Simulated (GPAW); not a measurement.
# In2S2 monolayer: work function by functional and basis, part 2 of 2

Wanted: work functions and dipole of In2S2 monolayer, with the cost of each level. Where a layer proves gapped, the work function hangs on where the smearing puts the Fermi level, and the band edges take its place.

GPAW 26.7.0; GPAW, PAW setups; layer in a repeated cell with vacuum, relaxation of atoms and in-plane cell (the session's first sound run).

So far, upper work function (eV): step 3 (the slab's potential, PBE, GPAW) 5.45; step 6 (revPBE) 5.33; step 7 (LDA) 5.72; step 8 (GPAW, PAW setups) 5.89; step 9 (mode fd, grid spacing 0.18 Å, PBE, GPAW) 5.44.

## Step 10: Atomic orbitals: mode = "lcao"

Atom-centred orbitals end a few angstrom from the surface, which tests how much the density's tail matters.

File run.py:

```python
import json
import numpy as np
from ase import Atoms
from gpaw import GPAW

slab = Atoms(
    ['S', 'In', 'In', 'S'],
    positions=[
        [-0.00000, 2.25842, 7.00000],
        [0.00000, -0.00000, 8.17841],
        [-0.00000, 0.00000, 10.99807],
        [-0.00000, 2.25842, 12.17648]],
    cell=[[3.91168, -0.0, 0.0], [-1.95584, 3.38762, 0.0], [0.0, 0.0, 19.1765]],
    pbc=[True, True, False])

slab.calc = GPAW(mode='lcao', basis='dzp', h=0.18, xc='PBE', kpts={'size': (9, 9, 1), 'gamma': True},
                 occupations={'name': 'fermi-dirac', 'width': 0.05}, nbands='120%',
                 convergence={'density': 1e-05}, maxiter=200,
                 poissonsolver={'dipolelayer': 'xy'},
                 symmetry={'tolerance': 1e-3}, txt='slab.txt')
result = {}
energy = slab.get_potential_energy()
fermi = slab.calc.get_fermi_level()
v = slab.calc.get_electrostatic_potential().mean((0, 1)) - fermi
n = slab.calc.get_pseudo_density().mean((0, 1))
L = slab.cell[2, 2]
z = np.arange(len(v)) * L / len(v)
low, high = slab.positions[:, 2].min(), slab.positions[:, 2].max()
below, above = np.interp([low - 4.8, high + 4.8], z, v)
slopes = [np.interp(x, z, np.gradient(v, z)) for x in (low - 4.8, high + 4.8)]
eps = np.array([[slab.calc.get_eigenvalues(k, s) for k in range(len(slab.calc.get_ibz_k_points()))]
                for s in range(slab.calc.get_number_of_spins())]) - fermi
top, bottom = eps[eps < 0].max(), eps[eps > 0].min()
dipole = slab.get_dipole_moment()[2]
print(f'energy {energy:.4f} eV, Fermi level {fermi:.4f} eV, dipole {dipole:.5f} e A')
print(f'potential 4.8 A off the faces, from the Fermi level: lower {below:.4f} eV, upper {above:.4f} eV')
print(f'slope of the potential there: lower {slopes[0]:.5f}, upper {slopes[1]:.5f} eV/A')
print(f'nearest levels on the mesh: {top:.4f} and {bottom:.4f} eV')
print('magnetic moment', round(slab.get_magnetic_moment(), 3))
result.update(energy=energy, fermi=fermi, dipole=dipole, below=below, above=above, slopes=slopes, edges=[top, bottom],
              z=z.tolist(), v=v.tolist(), n=n.tolist(), positions=slab.positions.tolist(),
              forces=slab.get_forces(apply_constraint=False).tolist(), moments=slab.get_magnetic_moments().tolist())
json.dump(result, open('result.json', 'w'))
```

The run is started by

```
$ OMP_NUM_THREADS=1 OPENBLAS_NUM_THREADS=1 python run.py
```

Wall time 48 s (1 thread of Arm Neoverse V2, shared host); peak memory 0.31 GiB.

This step gave:

```
levels nearest the Fermi level on the mesh : -0.9158, 0.7772 eV from the Fermi level
upper work function                        : 5.304 eV
lower work function                        : 5.301 eV
upper ionisation energy                    : 6.220 eV
```

The electrostatic potential energy of an electron (without an applied field's), less the Fermi level, planar mean oscillates, so the rows of the table below give means over windows of 1 Å about each position, cut where the curve ends. Its maxima inside the range that stand out by 2 % of the span (Å: eV): 7.5: -8.01, 9.6: 2.16, 11.6: -8.01. Its minima: 7.0: -12.7, 8.2: -13.9, 11.0: -13.9, 12.2: -12.7.

Electrostatic potential energy of an electron (without an applied field's), less the Fermi level, planar mean against z; means over each step:

| z (Å) | electrostatic potential energy of an electron (without an applied field's), less the Fermi level, planar mean (eV) |
| --- | --- |
| 0 | 5.30 |
| 1 | 5.30 |
| 2 | 5.30 |
| 3 | 5.30 |
| 4 | 5.30 |
| 5 | 5.24 |
| 6 | 3.07 |
| 7 | -9.07 |
| 8 | -11.3 |
| 9 | -1.77 |
| 10 | -0.0516 |
| 11 | -11.1 |
| 12 | -9.87 |
| 13 | 1.54 |
| 14 | 5.18 |
| 15 | 5.30 |
| 16 | 5.30 |
| 17 | 5.30 |
| 18 | 5.30 |
| 19 | 5.30 |

The highest filled level lies 0.916 eV under the Fermi level, so the ionisation energy from the upper face is 5.304 + 0.916 = 6.220 eV, against 6.356 eV in the base run.

## Step 11: The ladder

Times are for 1 thread of Arm Neoverse V2, shared host. The series side by side:

| no. | run | upper ionisation energy (eV) | time | memory (GiB) |
| --- | --- | --- | --- | --- |
| 1 | pw | 6.356 | 26 s | 0.22 |
| 2 | optPBE vdW | 6.585 | 31 s | 0.4 |
| 3 | RPBE | 6.287 | 26 s | 0.22 |
| 4 | revPBE | 6.277 | 26 s | 0.22 |
| 5 | LDA | 6.544 | 25 s | 0.21 |
| 6 | vdW DF2 | 6.745 | 31 s | 0.4 |
| 7 | fd | 6.354 | 2 min | 0.65 |
| 8 | lcao | 6.220 | 48 s | 0.31 |

## Step 12: Side by side

Results and costs are gathered.

This step: comparison of work functions, dipole and cost (GPAW 26.7.0).

Ladder, by row:

| step | code | work function, upper (eV) | work function, lower (eV) | dipole (e Å) | wall time (s) | peak memory (GiB) | threads |
| --- | --- | --- | --- | --- | --- | --- | --- |
| pw | GPAW | 5.445 | 5.442 | -3.53e-4 | 25.92 | 0.22 | 1 |
| optPBE-vdW | GPAW | 5.675 | 5.671 | -3.53e-4 | 31.49 | 0.4 | 1 |
| RPBE | GPAW | 5.329 | 5.326 | -3.53e-4 | 25.89 | 0.22 | 1 |
| revPBE | GPAW | 5.327 | 5.324 | -3.53e-4 | 25.92 | 0.22 | 1 |
| LDA | GPAW | 5.723 | 5.719 | -3.53e-4 | 24.96 | 0.21 | 1 |
| vdW-DF2 | GPAW | 5.893 | 5.889 | -3.53e-4 | 30.59 | 0.4 | 1 |
| fd | GPAW | 5.441 | 5.438 | -3.54e-4 | 120.1 | 0.65 | 1 |
| lcao | GPAW | 5.304 | 5.301 | -3.54e-4 | 48.48 | 0.31 | 1 |

## Step 13: What came out

* work function, both faces (Fermi level placed in the gap by the smearing): 5.45 eV
* ionisation energy from the upper face (highest filled level on the mesh): 6.36 eV
* electron affinity from the upper face (lowest empty Kohn-Sham level on the mesh): 4.67 eV
* dipole along the normal: -3.5e-4 e Å

**Reading.** With plane waves and PBE the ionisation energy from the upper face is 6.36 eV and the Kohn-Sham electron affinity 4.67 eV. The levels nearest the Fermi level on the mesh lie 1.69 eV apart, so the slab is gapped there: the smearing puts the Fermi level inside the gap, and from either face the ionisation energy is the work function plus 0.91 eV. Both are Kohn-Sham levels on the mesh, and semilocal gaps are too small, so the affinity tends to come out too large and the ionisation energy too small. Work functions of a gapped slab move with the place of the Fermi level in the gap; over the runs without a planted fault the highest filled level on the mesh lies 6.22 (lcao) to 6.74 eV (vdW-DF2) under the upper vacuum level. The small printed dipole stands for a step of 4.8 meV from the lower to the upper face, and the probes find 3.6 meV; values this small are near the numerical noise of both. The layer's cell and atoms come from the relaxation; spin-orbit coupling and temperature are left out.

[Logs are printed without paths, hosts, clocks, repeated set-up lines and the standing remarks that a program may print on its own settings, such as how far it seeks lower states.]

[Hosts, paths, dates, database ids (printed as entryN), source tags and the programs' standing remarks are cut or masked in the printed files.]
